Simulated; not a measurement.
# Dielectric response of CaF2 (111) films, part 2 of 6

Aim: the electronic and static ε of fluorite CaF2 (111) from films of several thicknesses in a field.

Plane-wave DFT, PBEsol, built-in PAW.

So far. Step 2 (Relaxation, 6 atoms, units 2): The gap is 6.66 eV, with the valence edge 7.99 eV and the conduction edge 1.33 eV under the upper vacuum level. Step 3 (The relaxed film, single point, 6 atoms, units 2): The gap is 6.66 eV, with the valence edge 7.99 eV and the conduction edge 1.33 eV under the upper vacuum level.

## 4. Single point, 6 atoms, units 2, field 0.05 V/Å

A sawtooth potential applies the field, turning back in the middle of the vacuum. With the dipole correction the typed value is the field outside the slab. The induced dipole is small, so the SCF threshold is tight.

input.yaml reads:

```yaml
crystal:
  lattice:
    - [3.8608030283, -2.9e-09, 0.0]
    - [-1.9304015116, 3.3435535029, 0.0]
    - [0.0, 0.0, 22.7284987047]
  atoms:
    - { symbol: F, position: [0.6666666667, 0.3333333333, 0.3979166974] }
    - { symbol: Ca, position: [0.3333333333, 0.6666666667, 0.4322845304] }
    - { symbol: F, position: [0.0, 0.0, 0.4666459292] }
    - { symbol: F, position: [0.3333333333, 0.6666666667, 0.5333540643] }
    - { symbol: Ca, position: [0.0, 0.0, 0.567715474] }
    - { symbol: F, position: [0.6666666667, 0.3333333333, 0.6020833047] }
kpoints:
  mp_grid: { grid: [12, 12, 1] }
hamiltonian:
  xc: pbesol
scf:
  occupations: { method: fixed }
  convergence: { dr2_threshold: 1.0e-10 }
efield:
  axis: 3
  dipole_correction: true
  ramp_position: 0.97
  ramp_width: 0.06
  amplitude: 0.05
output:
  write_potential: true
  write_density: true
  volumetric_format: npy
```

Run with:

```console
> dft run input.yaml --threads 4 --pin off --max-ram 16384MiB --backend cpu --events-out ev --progress --plain --runs-dir out
```

Numbers of over 12 decimals in the logs are rounded to 6 here.

The program printed:

```text
[...]
Crystal: 6 atoms, lattice volume = 293.398 Å³
Basis set: ecut = 420 eV, 5787 PW (Γ)
Bands: 30, of which v1, the nominal top of the filled ones, is band 24 counted from 1 (23 counted from 0)
Symmetry: 6 space group operations
k-points: 19 of 144 (time reversal used)
[...]
SCF iter   1: F=—  HF=-6803.908757 eV  |F-HF|=—  |Δ(HF+E_count)|=         —  Δρ=5.45e-2  dr2=9.44e0  ethr=3.10e-3  p=0.024 e·Å  D=1.48e-2 V/Å  ΔV_dip=-0.34 eV  dr2_dipole=1.54e-4  V_vac-E_F(+/−)=13.93/13.23 eV  ⟨swp⟩=6.8  Hψ=2498  notcnv=0  defer=68
[...]
SCF iter  12: F=-6801.067804 eV  HF=-6801.067804 eV  |F-HF|=1.91e-11  |Δ(HF+E_count)|=  3.78e-10  Δρ=1.30e-7  dr2=1.89e-11  ethr=1.00e-12  p=0.013 e·Å  D=8.17e-3 V/Å  ΔV_dip=-0.19 eV  dr2_dipole=2.42e-15  V_vac-E_F(+/−)=8.39/7.54 eV  ⟨swp⟩=23.1  Hψ=3369  notcnv=0
the search or the solves at the SCF's close seem to have found levels that the self-consistency loop had missed (the run counts 1). By its estimate they hold under 1e-12 electrons; where the run keeps them, the occupations were computed again with them
SCF 1 converged in 12 iterations: F = -6801.067804 eV  dr2 = 1.89e-11
[...]
SCF converged after 12 iterations
[...]
Free energy (F): -6801.067804 eV
[...]
Internal energy: -6801.067804 eV  (E = F + TS)
E sigma→0 (E₀):  -6801.067804 eV
Fermi energy:    -4.849623 eV
Dipole field:    D = 0.008166 V/Å  (p = 0.013240 e·Å, saw-weighted, corrected)
Work function:   not extracted (applied field tilts the vacuum); planar V_es + V_field profile in the machine report
[...]
--- Band table (eV; the first three rows and the last of 19) ---
  k-point 0: bands = [... 20 lower, -5.2530, -5.1795, -5.0483, -5.0483, 1.7799, 2.2289, 3.0441, 3.7752, ... 2 higher]
  k-point 1: bands = [... 20 lower, -5.2573, -5.1454, -5.0529, -5.0528, 1.8987, 2.3198, 3.1411, 3.8206, ... 2 higher]
  k-point 2: bands = [... 20 lower, -5.2218, -5.1022, -5.0720, -5.0236, 2.2231, 2.5829, 3.4275, 3.7832, ... 2 higher]
  k-point 18: bands = [... 20 lower, -5.1406, -5.0969, -5.0798, -4.8749, 3.5469, 3.8735, 3.9401, 4.2841, ... 2 higher]
```

Run time: 5.9 s. Hardware: 4 threads of Arm Neoverse V1, shared host; peak memory 0.56 GiB; 23 s of CPU time.

Numbers from this step:

```
gap on the k-mesh       : 6.630 eV
dipole along the normal : 0.01324 e·Å
```

The dipole is 0.0132 e·Å, and the gap on the mesh 6.630 eV.

## 5. Single point, 6 atoms, units 2, field -0.05 V/Å

input.yaml: that of step 4 with these lines changed.

```diff
@@ -24,3 +24,3 @@
   ramp_width: 0.06
-  amplitude: 0.05
+  amplitude: -0.05
 output:
```

The program printed:

```text
[...]
Crystal: 6 atoms, lattice volume = 293.398 Å³
Basis set: ecut = 420 eV, 5787 PW (Γ)
Bands: 30, of which v1, the nominal top of the filled ones, is band 24 counted from 1 (23 counted from 0)
Symmetry: 6 space group operations
k-points: 19 of 144 (time reversal used)
[...]
k-point 0: bands = [... 20 lower, -5.2530, -5.1795, -5.0483, -5.0483, 1.7799, 2.2289, 3.0441, 3.7752, ... 2 higher]
  k-point 1: bands = [... 20 lower, -5.2573, -5.1454, -5.0529, -5.0528, 1.8987, 2.3198, 3.1411, 3.8206, ... 2 higher]
  k-point 2: bands = [... 20 lower, -5.2218, -5.1022, -5.0720, -5.0236, 2.2231, 2.5829, 3.4275, 3.7832, ... 2 higher]
  k-point 18: bands = [... 20 lower, -5.1406, -5.0969, -5.0798, -4.8749, 3.5469, 3.8735, 3.9401, 4.2841, ... 2 higher]
[key lines of the parts left out:]
SCF converged after 12 iterations
Free energy (F): -6801.067804 eV
Fermi energy:    -4.849622 eV
Dipole field:    D = -0.008166 V/Å  (p = -0.013240 e·Å, saw-weighted, corrected)
```

The job ended after 6 s (4 threads; peak memory 0.57 GiB; 23 s of CPU time).

The dipole is -0.0132 e·Å, and the gap on the mesh 6.630 eV.

## 6. Response with the atoms held, 6 atoms, units 2

This step: plane-wave DFT, PBEsol, built-in PAW; response to a field along the normal, atoms held.

The two fields give this film's response with the atoms held: the electronic part.

This step gave:

* equivalent conductor thickness p/(ε₀AE): 3.712 Å
* distance between the outer atoms: 4.640 Å
* thickness: 6.305 Å

Local field over the applied field, running mean. From the potentials at -0.05 and 0.05 V/Å; running mean over 3.152 Å, taken twice. Table of local field over applied field by z:

| z (Å) | local field over applied field |
| --- | --- |
| 4.5 | 0.998 |
| 5.0 | 0.995 |
| 5.5 | 0.986 |
| 6.0 | 0.966 |
| 6.5 | 0.932 |
| 7.0 | 0.881 |
| 7.5 | 0.815 |
| 8.0 | 0.739 |
| 8.5 | 0.659 |
| 9.0 | 0.584 |
| 9.5 | 0.521 |
| 10.0 | 0.474 |
| 10.5 | 0.443 |
| 11.0 | 0.427 |
| 11.5 | 0.424 |
| 12.0 | 0.434 |
| 12.5 | 0.458 |
| 13.0 | 0.497 |
| 13.5 | 0.553 |
| 14.0 | 0.624 |
| 14.5 | 0.703 |
| 15.0 | 0.782 |
| 15.5 | 0.853 |
| 16.0 | 0.910 |
| 16.5 | 0.952 |
| 17.0 | 0.978 |
| 17.5 | 0.992 |
| 18.0 | 0.997 |
| 18.5 | 0.999 |

The induced electron density oscillates, so the rows of the table below give means over windows of 0.5 Å about each position, cut where the curve ends. Its maxima inside the range that stand out by 2 % of the span (Å: e/Å³ per V/Å): 8.38: 0.00252, 9.23: 0.00213, 10.94: 2.7e-4, 11.51: 1.4e-4, 12.36: 0.00183, 13.92: -0.00105. Its minima: 8.81: 0.00105, 10.37: -0.00183, 11.22: -1.4e-4, 11.79: -2.7e-4, 13.49: -0.00213, 14.35: -0.00252.

Electrons, planar mean, per unit field. Induced electron density against z; means over each step:

| z (Å) | induced electron density (e/Å³ per V/Å) |
| --- | --- |
| 4.5 | 4.7e-7 |
| 5.0 | 1.8e-6 |
| 5.5 | 6.8e-6 |
| 6.0 | 2.4e-5 |
| 6.5 | 8.5e-5 |
| 7.0 | 2.6e-4 |
| 7.5 | 7.8e-4 |
| 8.0 | 0.00179 |
| 8.5 | 0.00214 |
| 9.0 | 0.00160 |
| 9.5 | 7.5e-4 |
| 10.0 | -3.6e-4 |
| 10.5 | -0.00125 |
| 11.0 | 5.3e-5 |
| 11.5 | 1.1e-5 |
| 12.0 | 4.4e-4 |
| 12.5 | 0.00110 |
| 13.0 | -1.2e-4 |
| 13.5 | -0.00163 |
| 14.0 | -0.00161 |
| 14.5 | -0.00223 |
| 15.0 | -0.00118 |
| 15.5 | -4.4e-4 |
| 16.0 | -1.4e-4 |
| 16.5 | -4.4e-5 |
| 17.0 | -1.2e-5 |
| 17.5 | -3.3e-6 |
| 18.0 | -8.4e-7 |
| 18.5 | -2.6e-7 |

By hand: between -0.05 and 0.05 V/Å the dipole changes by 0.02648 e·Å, a slope of 0.2648 e·Å²/V. A perfect conductor of thickness t has p = ε₀AEt, so t = 180.95 × 0.2648 / 12.909 = 3.71 Å (e/ε₀ = 180.95 V·Å, A in Å²).

The induced dipole is that of a conductor 3.71 Å thick.

## 7. Relaxing in the field, 6 atoms, field 0.05 V/Å

This step: plane-wave DFT, PBEsol, built-in PAW.

Now the atoms may follow the field. A weak field makes forces of meV/Å to tens of meV/Å, so the force tolerance is set well below the usual one.

input.yaml: that of step 5 with these lines changed.

```diff
@@ -24,3 +24,6 @@
   ramp_width: 0.06
-  amplitude: -0.05
+  amplitude: 0.05
+relax:
+  f_tol: 0.0006
+  max_steps: 70
 output:
```

The program printed:

```text
[...]
Crystal: 6 atoms, lattice volume = 293.398 Å³
Basis set: ecut = 420 eV, 5787 PW (Γ), exchange–correlation on 54×54×320 points (8 copies of the dense FFT grid, shifted against one another)
Bands: 30, of which v1, the nominal top of the filled ones, is band 24 counted from 1 (23 counted from 0)
Symmetry: 6 space group operations
k-points: 19 of 144 (time reversal used)
[...]
SCF iter   1: F=—  HF=-6803.908507 eV  |F-HF|=—  |Δ(HF+E_count)|=         —  Δρ=5.45e-2  dr2=9.44e0  ethr=3.10e-3  p=0.024 e·Å  D=1.48e-2 V/Å  ΔV_dip=-0.34 eV  dr2_dipole=1.54e-4  V_vac-E_F(+/−)=13.93/13.23 eV  ⟨swp⟩=6.8  Hψ=2460  notcnv=0  defer=68
[...]
SCF iter  12: F=-6801.067504 eV  HF=-6801.067504 eV  |F-HF|=1.64e-11  |Δ(HF+E_count)|=  2.67e-10  Δρ=1.33e-7  dr2=1.95e-11  ethr=1.00e-12  p=0.013 e·Å  D=8.17e-3 V/Å  ΔV_dip=-0.19 eV  dr2_dipole=6.30e-16  V_vac-E_F(+/−)=8.39/7.54 eV  ⟨swp⟩=7.0  Hψ=3046  notcnv=0
SCF 1 converged in 12 iterations: F = -6801.067504 eV  dr2 = 1.95e-11
[...]
relax step   1: F+E_penalty+E_count = -6801.06750405 eV  Δ(F+E_penalty+E_count) = +0.000e0 eV  max|allowed force component| = 4.922e-2 eV/Å  Δτ_max = 0.0000 Å  (12 SCF iters, accepted)
[...]
SCF iter   8: F=-6801.067678 eV  HF=-6801.067678 eV  |F-HF|=3.46e-11  |Δ(HF+E_count)|=  3.41e-10  Δρ=1.34e-7  dr2=2.29e-11  ethr=1.00e-12  p=0.025 e·Å  D=1.52e-2 V/Å  ΔV_dip=-0.35 eV  dr2_dipole=2.42e-13  V_vac-E_F(+/−)=8.32/7.63 eV  ⟨swp⟩=6.9  Hψ=3024  notcnv=0
SCF 2 converged in 8 iterations: F = -6801.067678 eV  dr2 = 2.29e-11
relax step   2: F+E_penalty+E_count = -6801.06767847 eV  Δ(F+E_penalty+E_count) = -1.744e-4 eV  max|allowed force component| = 1.480e-2 eV/Å  Δτ_max = 0.0046 Å  (8 SCF iters, accepted)
SCF iter   1: F=—  HF=-6801.067670 eV  |F-HF|=—  |Δ(HF+E_count)|=         —  Δρ=5.98e-5  dr2=3.30e-5  ethr=9.56e-7  p=0.025 e·Å  D=1.52e-2 V/Å  ΔV_dip=-0.35 eV  dr2_dipole=1.04e-5  V_vac-E_F(+/−)=8.32/7.63 eV  ⟨swp⟩=3.9  Hψ=1251  notcnv=0  defer=76
[...]
SCF iter   7: F=-6801.067714 eV  HF=-6801.067714 eV  |F-HF|=6.46e-11  |Δ(HF+E_count)|=  3.17e-10  Δρ=1.60e-7  dr2=3.15e-11  ethr=1.00e-12  p=0.022 e·Å  D=1.33e-2 V/Å  ΔV_dip=-0.30 eV  dr2_dipole=7.60e-15  V_vac-E_F(+/−)=8.34/7.61 eV  ⟨swp⟩=7.0  Hψ=3062  notcnv=0
SCF 3 converged in 7 iterations: F = -6801.067714 eV  dr2 = 3.15e-11
relax step   3: F+E_penalty+E_count = -6801.06771420 eV  Δ(F+E_penalty+E_count) = -3.573e-5 eV  max|allowed force component| = 1.359e-3 eV/Å  Δτ_max = 0.0017 Å  (7 SCF iters, accepted)
SCF iter   1: F=—  HF=-6801.067715 eV  |F-HF|=—  |Δ(HF+E_count)|=         —  Δρ=5.96e-6  dr2=2.64e-7  ethr=4.37e-9  p=0.022 e·Å  D=1.33e-2 V/Å  ΔV_dip=-0.30 eV  dr2_dipole=2.75e-9  V_vac-E_F(+/−)=8.34/7.61 eV  ⟨swp⟩=2.4  Hψ=1154  notcnv=0  defer=45
[...]
SCF iter   5: F=-6801.067714 eV  HF=-6801.067714 eV  |F-HF|=6.18e-11  |Δ(HF+E_count)|=  6.28e-11  Δρ=8.74e-8  dr2=9.28e-12  ethr=1.00e-12  p=0.022 e·Å  D=1.33e-2 V/Å  ΔV_dip=-0.30 eV  dr2_dipole=4.42e-14  V_vac-E_F(+/−)=8.34/7.61 eV  ⟨swp⟩=6.7  Hψ=2991  notcnv=0
SCF 4 converged in 5 iterations: F = -6801.067714 eV  dr2 = 9.28e-12
relax step   4: F+E_penalty+E_count = -6801.06771448 eV  Δ(F+E_penalty+E_count) = -2.775e-7 eV  max|allowed force component| = 3.553e-4 eV/Å  Δτ_max = 0.0001 Å  (5 SCF iters, accepted)
NSCF: frozen V_eff on 19 k-points
[...]
SCF converged after 5 iterations
[...]
Free energy (F): -6801.067714 eV
[...]
Internal energy: -6801.067714 eV  (E = F + TS)
E sigma→0 (E₀):  -6801.067714 eV
Fermi energy:    -4.858286 eV
Dipole field:    D = 0.013339 V/Å  (p = 0.021629 e·Å, saw-weighted, corrected)
Work function:   not extracted (applied field tilts the vacuum); planar V_es + V_field profile in the machine report
[...]
--- Forces (eV/Å), atoms counted from 1 ---
  atom   1  F      0.00000000     0.00000000     0.00005478
  atom   2  Ca    -0.00000000     0.00000000     0.00028124
  atom   3  F     -0.00000000     0.00000000    -0.00035443
  atom   4  F      0.00000000     0.00000000    -0.00034112
  atom   5  Ca     0.00000000     0.00000000     0.00030415
  atom   6  F     -0.00000000     0.00000000     0.00006048
  max |Σ_I F_I| component: 5.09e-6 eV/Å
--- Band table (eV; the first three rows and the last of 19) ---
  k-point 0: bands = [... 20 lower, -5.2463, -5.1942, -5.0555, -5.0555, 1.7970, 2.2162, 3.1064, 3.7834, ... 2 higher]
  k-point 1: bands = [... 20 lower, -5.2505, -5.1547, -5.0606, -5.0593, 1.9175, 2.3052, 3.2040, 3.8289, ... 2 higher]
  k-point 2: bands = [... 20 lower, -5.2120, -5.1074, -5.0777, -5.0328, 2.2468, 2.5628, 3.4910, 3.7893, ... 2 higher]
  k-point 18: bands = [... 20 lower, -5.1297, -5.1159, -5.0722, -4.8833, 3.5470, 3.9061, 3.9110, 4.3088, ... 2 higher]
--- Relaxed structure (4 steps of the walk, 4 accepted, 0 SCFs on fresh bases) ---
  F+E_penalty+E_count = -6801.06771448 eV   max|allowed force component| = 3.553e-4 eV/Å
  atoms:
    - { symbol: F, position: [0.666667, 0.333333, 0.397794] }
    - { symbol: Ca, position: [0.333333, 0.666667, 0.432412] }
    - { symbol: F, position: [0, 0, 0.466641] }
    - { symbol: F, position: [0.333333, 0.666667, 0.533350] }
    - { symbol: Ca, position: [0, 0, 0.567842] }
    - { symbol: F, position: [0.666667, 0.333333, 0.601960] }
```

The job ended after 13 s (4 threads; peak memory 0.56 GiB).

No atom moved by 0.005 Å in the relaxation.

This step gave:

```yaml
gap_on_the_k_mesh: 6.655 eV
dipole_along_the_normal: 0.02163 e·Å
```

The relaxation took 4 steps and lowered the energy by 2.1e-4 eV; the largest force on the free atoms ends at 3.6e-4 eV/Å.

The dipole is 0.0216 e·Å, and the gap on the mesh 6.655 eV.

## 8. Relaxing in the field, 6 atoms, field -0.05 V/Å

The opposite sign, again from the field-free geometry; the difference of the two cancels what relaxes without a field.

input.yaml: that of step 7 with these lines changed.

```diff
@@ -24,3 +24,3 @@
   ramp_width: 0.06
-  amplitude: 0.05
+  amplitude: -0.05
 relax:
```

The program printed:

```text
[...]
Crystal: 6 atoms, lattice volume = 293.398 Å³
Basis set: ecut = 420 eV, 5787 PW (Γ), exchange–correlation on 54×54×320 points (8 copies of the dense FFT grid, shifted against one another)
Bands: 30, of which v1, the nominal top of the filled ones, is band 24 counted from 1 (23 counted from 0)
Symmetry: 6 space group operations
k-points: 19 of 144 (time reversal used)
[...]
F+E_penalty+E_count = -6801.06771448 eV   max|allowed force component| = 3.551e-4 eV/Å
  atoms:
    - { symbol: F, position: [0.666667, 0.333333, 0.398040] }
    - { symbol: Ca, position: [0.333333, 0.666667, 0.432158] }
    - { symbol: F, position: [0, 0, 0.466650] }
    - { symbol: F, position: [0.333333, 0.666667, 0.533359] }
    - { symbol: Ca, position: [0, 0, 0.567588] }
    - { symbol: F, position: [0.666667, 0.333333, 0.602206] }
[key lines of the parts left out:]
SCF converged after 5 iterations
Free energy (F): -6801.067714 eV
Fermi energy:    -4.858286 eV
Dipole field:    D = -0.013339 V/Å  (p = -0.021629 e·Å, saw-weighted, corrected)
```

The job ended after 13 s (4 threads; peak memory 0.56 GiB).

Hardly anything moved in the relaxation; the energy changed by under 0.2 meV an atom.

The relaxation took 4 steps and lowered the energy by 2.1e-4 eV; the largest force on the free atoms ends at 3.6e-4 eV/Å.

The dipole is -0.0216 e·Å, and the gap on the mesh 6.655 eV.

## 9. Response with the atoms relaxed, 6 atoms, units 2

This step: plane-wave DFT, PBEsol, built-in PAW; response to a field along the normal, atoms relaxed.

The two relaxed runs give the static response.

This step gave:

```yaml
equivalent_conductor_thickness_p_eps_0ae: 6.064 Å
```

Local field over the applied field, running mean. From the potentials at -0.05 and 0.05 V/Å; running mean over 3.152 Å, taken twice. Table of local field over applied field by z:

z (Å), local field over applied field and a bar:
```
      4.5      0.998 ##############################
      5.0      0.993 ##############################
      5.5      0.967 #############################
      6.0      0.941 ############################
      6.5      0.929 ############################
      7.0      0.838 #########################
      7.5      0.694 ####################
      8.0      0.553 ################
      8.5      0.434 ############
      9.0      0.343 #########
      9.5      0.199 ####
     10.0      0.092 #
     10.5      0.071 
     11.0      0.090 #
     11.5      0.099 #
     12.0      0.078 
     12.5      0.073 
     13.0      0.137 ##
     13.5      0.283 #######
     14.0      0.396 ###########
     14.5      0.492 ##############
     15.0      0.628 ##################
     15.5      0.774 #######################
     16.0      0.899 ###########################
     16.5      0.938 ############################
     17.0      0.951 ############################
     17.5      0.986 ##############################
     18.0      0.997 ##############################
     18.5      0.999 ##############################
```

The induced dipole is that of a conductor 6.06 Å thick.

## 10. Relaxing the film, 9 atoms, units 3

This step: plane-wave DFT, PBEsol, built-in PAW.

System of this step: CaF2 (111), 3 units. The cell holds 9 atoms: 6 F and 3 Ca. Its edges and angles: a = 3.861 Å, b = 3.861 Å, c = 25.881 Å, α = 90.0°, β = 90.0°, γ = 120.0°. It derives from CaF2 (fluorite CaF2). Vacuum lies along c.

The next thickness, treated alike, so that differences show the interior and the faces cancel.

input.yaml reads:

```yaml
crystal:
  lattice:
    - [3.86080303, 0.0, 0.0]
    - [-1.93040151, 3.3435535, 0.0]
    - [0.0, 0.0, 25.8808311744]
  atoms:
    - { symbol: F, position: [0.66666667, 0.33333333, 0.3477477187] }
    - { symbol: Ca, position: [0.33333333, 0.66666667, 0.378198175] }
    - { symbol: F, position: [0.0, 0.0, 0.4086486312] }
    - { symbol: F, position: [0.33333333, 0.66666667, 0.4695495437] }
    - { symbol: Ca, position: [0.0, 0.0, 0.5] }
    - { symbol: F, position: [0.66666667, 0.33333333, 0.5304504563] }
    - { symbol: F, position: [0.0, 0.0, 0.5913513688] }
    - { symbol: Ca, position: [0.66666667, 0.33333333, 0.621801825] }
    - { symbol: F, position: [0.33333333, 0.66666667, 0.6522522813] }
kpoints:
  mp_grid: { grid: [12, 12, 1] }
hamiltonian:
  xc: pbesol
scf:
  occupations: { method: fixed }
  convergence: { dr2_threshold: 1.0e-09 }
efield:
  axis: 3
  dipole_correction: true
  ramp_position: 0.97
  ramp_width: 0.06
relax:
  f_tol: 0.003
  max_steps: 100
output:
  write_potential: true
  write_density: true
  volumetric_format: npy
```

The program printed:

```text
[...]
Crystal: 9 atoms, lattice volume = 334.091 Å³
Basis set: ecut = 420 eV, 6591 PW (Γ), exchange–correlation on 54×54×360 points (8 copies of the dense FFT grid, shifted against one another)
Bands: 45, of which v1, the nominal top of the filled ones, is band 36 counted from 1 (35 counted from 0)
Symmetry: 6 space group operations
[...]
- { symbol: F, position: [0.333333, 0.666667, 0.469960] }
    - { symbol: Ca, position: [0, 0, 0.500000] }
    - { symbol: F, position: [0.666667, 0.333333, 0.530040] }
    - { symbol: F, position: [-4.2592953181559946e-19, -4.2592953181562286e-19, 0.589634] }
    - { symbol: Ca, position: [0.666667, 0.333333, 0.619542] }
    - { symbol: F, position: [0.333333, 0.666667, 0.649743] }
[key lines of the parts left out:]
SCF converged after 5 iterations
Free energy (F): -10201.949897 eV
Fermi energy:    -3.882291 eV
Dipole field:    D = 0.000000 V/Å  (p = 0.000000 e·Å, saw-weighted, corrected)
Work function:   Φ+ = 8.0153 eV   Φ− = 8.0154 eV
```

Elapsed: 27 s, on 4 threads; peak memory 0.74 GiB; 1.8 min of CPU time.

Step by step:

| step | energy less that of the first step (eV) | largest force component (eV/Å) |
| --- | --- | --- |
| 1 | 0.0000 | 0.1613 |
| 2 | -0.0104 | 0.0754 |
| 3 | -0.0127 | 0.0104 |
| 4 | -0.0128 | 0.0063 |
| 5 | -0.0128 | 0.0003 |

Forces are held to the 6 operations that the run works with; a distortion that breaks them can't arise in this run.

The atoms that moved most (Å):

| atom | dx | dy | dz | length |
| --- | --- | --- | --- | --- |
| F1 | 0.000 | 0.000 | 0.065 | 0.065 |
| F9 | 0.000 | 0.000 | -0.065 | 0.065 |
| Ca2 | 0.000 | 0.000 | 0.058 | 0.058 |
| Ca8 | 0.000 | 0.000 | -0.058 | 0.058 |
| F7 | 0.000 | 0.000 | -0.044 | 0.044 |
| F3 | 0.000 | 0.000 | 0.044 | 0.044 |
| F6 | 0.000 | 0.000 | -0.011 | 0.011 |
| F4 | 0.000 | 0.000 | 0.011 | 0.011 |

The relaxation took 5 steps and lowered the energy by 0.013 eV; the largest force on the free atoms ends at 3.0e-4 eV/Å.

The gap is 6.74 eV, with the valence edge 8.02 eV and the conduction edge 1.28 eV under the upper vacuum level.

(Continued in part 3 of 6.)

[Logs are printed without paths, hosts, clocks, repeated set-up lines and the standing remarks that a program may print on its own settings, such as how far it seeks lower states.]

[Hosts, paths, dates, database ids (printed as entryN), source tags and the programs' standing remarks are cut or masked in the printed files.]

[Maps of the electrostatic potential energy from the program leave out the sawtooth potential of an applied field or a dipole correction, so their vacuum need not be flat; planar profiles and work functions include it.]
